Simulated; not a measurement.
# Mo(100) / 5.0 Å vacuum / V(100): current against voltage, part 2 of 2

Wanted: I(V), the biased transmission and the potential profile of Mo(100) / 5.0 Å vacuum / V(100).

unnamed code; plane-wave DFT, PBE, PAW files; density and current solved under bias between two reservoirs (Landauer), atoms on ideal sites; PAW set soft_1.

So far: Starting point; Under bias.

### 2. Under bias (continued)

Electrostatic potential energy in the ca plane at fractional y = 0.000, with atoms of Mo and V within 0.2 Å of it. With pseudopotentials it is smooth inside the atoms' cores, unlike the true potential.

Ten even steps from '0' (-52 eV) to '9' (17 eV), each cell a mean:
```
38997300158995100279999999853336997433479963
68998633579998533689999999975458998644689985
99999888899999888899999999998889999988999999
99999999999999999999999999999999999999999999
99999999999999999999999999999999999999999999
89999865789998766799999999987679999876899997
58998410269997201489999999863347998533589974
27997200058985000269999999843335897333379853
```
Columns run along c (16.0 Å, from fractional 0.37 to 0.62 of the cell; values clipped at the 3rd and 97th percentile), rows up along a (3.1 Å). Atoms in or near the plane, at fractional coordinates: Mo at (0.41, 0.00), Mo at (0.46, 0.00), V at (0.54, 0.00), V at (0.58, 0.00).

ELF in the ca plane at fractional y = 0.000, with atoms of Mo and V within 0.2 Å of it. It is the smooth field of the valence electrons, not physical close to the nuclei.

Ten even steps from '0' (0.06) to '9' (0.71), each cell a mean:
```
72432898942434989930000000169984342699723238
43553477634643688510000000015642562255226523
35555311245554222211100000001125765211257642
65556544565455543332110011234677666655676666
45555422355455322222100001112357666433566664
24654234334653344311000000002323663111137621
62542699833534899820000000048962452588524326
72332886941425967930000000179995332799822239
```
Columns run along c (16.0 Å, from fractional 0.37 to 0.62 of the cell), rows up along a (3.1 Å). Atoms in or near the plane, at fractional coordinates: Mo at (0.41, 0.00), Mo at (0.46, 0.00), V at (0.54, 0.00), V at (0.58, 0.00).

The biased cycles converged, and the potential of a lead differs from one period to the next by at most 76 meV, more than the few hundredths of an eV wanted.

By hand: at 1.6 V the transmission averages 0.111 per spin between −V/2 and V/2, so I ≈ G0 T V = 7.748×10⁻⁵ S × 0.111 × 1.6 V = 1.4e-5 A, against 1.4e-5 A from the program's sum.

### 3. Differences of the sweep

This step: plane-wave DFT, PBE, PAW files; density and current solved under bias between two reservoirs (Landauer), differences of the sweep; PAW set soft_1.

Table of dI/dV by differences by bias:

| bias (V) | dI/dV by differences (G0 a cell) |
| --- | --- |
| -1.200 | 0.126 |
| -0.400 | 0.108 |
| 0.400 | 0.150 |
| 1.200 | 0.0714 |

Rectification, by row:

| \|V\| (V) | I(+V) / \|I(-V)\| |
| --- | --- |
| 0.8 | 1.393 |
| 1.6 | 0.9494 |

### 4. The same junction, with changed settings

A repeat with other settings, which the program refuses.

This step: plane-wave DFT, PBE, PAW files; density and current solved under bias between two reservoirs (Landauer), atoms on ideal sites; changed: output.current_voltage.temperature = 150.0.

Contents of input.yaml:

```yaml
crystal:
  lattice:
    - [3.147, 0.0, 0.0]
    - [0.0, 3.147, 0.0]
    - [0.0, 0.0, 63.4112257733]
  atoms:
    - { symbol: Mo, position: [0.0, 0.0, 0.1103905486] }
    - { symbol: Mo, position: [0.5, 0.5, 0.1352047669] }
    - { symbol: Mo, position: [0.0, 0.0, 0.1600189852] }
    - { symbol: Mo, position: [0.5, 0.5, 0.1848332035] }
    - { symbol: Mo, position: [0.0, 0.0, 0.2096474219] }
    - { symbol: Mo, position: [0.5, 0.5, 0.2344616402] }
    - { symbol: Mo, position: [0.0, 0.0, 0.2592758585] }
    - { symbol: Mo, position: [0.5, 0.5, 0.2840900768] }
    - { symbol: Mo, position: [0.0, 0.0, 0.3089042951] }
    - { symbol: Mo, position: [0.5, 0.5, 0.3337185134] }
    - { symbol: Mo, position: [0.0, 0.0, 0.3585327317] }
    - { symbol: Mo, position: [0.5, 0.5, 0.3833469501] }
    - { symbol: Mo, position: [0.0, 0.0, 0.4081611684] }
    - { symbol: Mo, position: [0.5, 0.5, 0.4329753867] }
    - { symbol: Mo, position: [0.0, 0.0, 0.457789605] }
    - { symbol: V, position: [0.0, 0.0, 0.5366399969] }
    - { symbol: V, position: [0.5, 0.5, 0.5587005878] }
    - { symbol: V, position: [0.0, 0.0, 0.5807611787] }
    - { symbol: V, position: [0.5, 0.5, 0.6028217696] }
    - { symbol: V, position: [0.0, 0.0, 0.6248823605] }
    - { symbol: V, position: [0.5, 0.5, 0.6469429514] }
    - { symbol: V, position: [0.0, 0.0, 0.6690035423] }
    - { symbol: V, position: [0.5, 0.5, 0.6910641332] }
    - { symbol: V, position: [0.0, 0.0, 0.7131247241] }
    - { symbol: V, position: [0.5, 0.5, 0.735185315] }
    - { symbol: V, position: [0.0, 0.0, 0.757245906] }
    - { symbol: V, position: [0.5, 0.5, 0.7793064969] }
    - { symbol: V, position: [0.0, 0.0, 0.8013670878] }
    - { symbol: V, position: [0.5, 0.5, 0.8234276787] }
    - { symbol: V, position: [0.0, 0.0, 0.8454882696] }
    - { symbol: V, position: [0.5, 0.5, 0.8675488605] }
    - { symbol: V, position: [0.0, 0.0, 0.8896094514] }
kpoints:
  mp_grid: { grid: [6, 6, 1] }
hamiltonian:
  xc: pbe
  pseudopotentials: { kind: paw, paw: { folder: soft_1 } }
scf:
  occupations: { method: fermi_dirac, width: 0.1 }
  max_iter: 80
output:
  current_voltage:
    leads: [[6, 8], [22, 24]]
    bias: [0.8, -0.8, 1.6, -1.6]
    kmesh: [14, 14]
    de: 0.036
    electrode_ends: [14, 15]
    temperature: 150.0
  write_potential: true
  write_density: true
  volumetric_format: npy
```

On the command line:

```
$ dft run input.yaml --threads 4 --pin off --max-ram 15360MiB --backend cpu --events-out ev --progress --plain --runs-dir out
```

Numbers of over 12 decimals in the logs are rounded to 6 here.

Log:

```text
Error: inconsistent input (output.current_voltage.de, output.current_voltage.temperature): de is over the widest step at this temperature, 0.0193 eV: lower de, or raise temperature
```

The job ended after 0.05 s (4 threads of Arm Neoverse V1, shared host; peak memory 0.067 GiB).

The input was rejected at the start.

The program's message: “Error: inconsistent input (output.current_voltage.de, output.current_voltage.temperature): de is over the widest step at this temperature, 0.0193 eV: lower de, or raise temperature”

### 5. Summary of results

```json
{"conductance at 0 V": "9.5e13 S/m²", "current density at -1.6 V": "-1.46e14 A/m²", "current density at -0.8 V": "-6.74e13 A/m²", "current density at 0.8 V": "9.40e13 A/m²", "current density at 1.6 V": "1.39e14 A/m²", "voltage drop at 1.6 V": "1.50 V"}
```

What this shows: The junction passes 1.4e14 A/m² at 1.6 V and has a conductance of 9.5e13 S/m² at 0 V. With 0.12 G0 per surface cell the junction lies between tunnelling and contact. 93.8 % of the bias falls between the cuts in the two leads at 1.6 V, the rest at the reservoirs. From 0.8 to 1.6 V in size, I/V changes by a factor of 0.74 on the positive branch (sublinear) and 1.1 on the negative one (near linear). At ±1.6 V the two directions differ by 5.3 % (4.9 % on the half mesh), too little to show a rectification. The leads' potential fails to repeat by up to 76 meV, more than the few hundredths of an eV wanted. On every other k-point the current differs by up to 16 % (at 0.8 V), so the mesh isn't converged. V(100) is stretched by 4.0 % in plane to fit Mo(100), at its own atomic volume.

[Logs are printed without paths, hosts, clocks, repeated set-up lines and the standing remarks that a program may print on its own settings, such as how far it seeks lower states.]

[Hosts, paths, dates, database ids (printed as entryN), source tags and the programs' standing remarks are cut or masked in the printed files.]
